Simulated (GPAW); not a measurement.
Entries from a set of simulations; values are calculated unless marked as measured.

## Screening of a field by 1T-SiSSe monolayer

The cell holds 3 atoms: 1 Se, 1 Si and 1 S. Its edges and angles: a = 3.410 Å, b = 3.410 Å, c = 18.762 Å, α = 90.0°, β = 90.0°, γ = 120.0°. Vacuum lies along c.

- method: GPAW, PAW setups; slab in vacuum (and 2 further levels or steps)
- program: GPAW 26.7.0
- settings of one run: mode pw, cutoff 400 eV, PBE, k mesh (9, 9), fermi-dirac smearing, smearing width 0.05 eV, nbands 200, dipole on, probe 5.8 Å, vac 8 Å
- cost: 10 runs, 4.7 min in all on 1 thread of AMD EPYC 9B14 (Zen 4), shared host (the runs of this entry)
- notes: The levels nearest the Fermi level on the mesh lie 0.766 eV apart, so the slab is gapped there: the smearing puts the Fermi level inside the gap, and from either face the ionisation energy is the work function plus 0.39 eV. Both are Kohn-Sham levels on the mesh, and semilocal gaps are too small, so the affinity tends to come out too large and the ionisation energy too small. The relaxation of atoms and cell ran in a fully periodic cell without the dipole layer, so the atoms of this polar layer felt a small spurious field. The layer’s cell and atoms come from the relaxation; spin-orbit coupling and temperature are left out.
- work function, upper and lower face (Fermi level placed in the gap by the smearing): 5.631 and 5.293 eV
- ionisation energy from the upper face (highest filled level on the mesh): 6.02 eV
- electron affinity from the upper face (lowest empty Kohn-Sham level on the mesh): 5.25 eV
- dipole along the normal: -0.0187 e Å
- induced dipole per field: 0.269 e Å per V/Å
- out-of-plane polarisability per area, α/(ε0 A): 4.84 Å

The field induces 0.269 e Å per V/Å, a polarisable thickness α/(ε0 A) of 4.84 Å beside 2.76 Å between the outermost nuclei. A perfect conductor would give the distance between its two image planes; a dielectric of thickness t gives t(1 - 1/ε). The two faces differ by 0.34 eV, the step that the slab's dipole makes (e p/(ε0 A) gives 0.34 eV), so the dipole layer is needed.

[Hosts, paths, dates, database ids (printed as entryN), source tags and the programs' standing remarks are cut or masked in the printed files.]
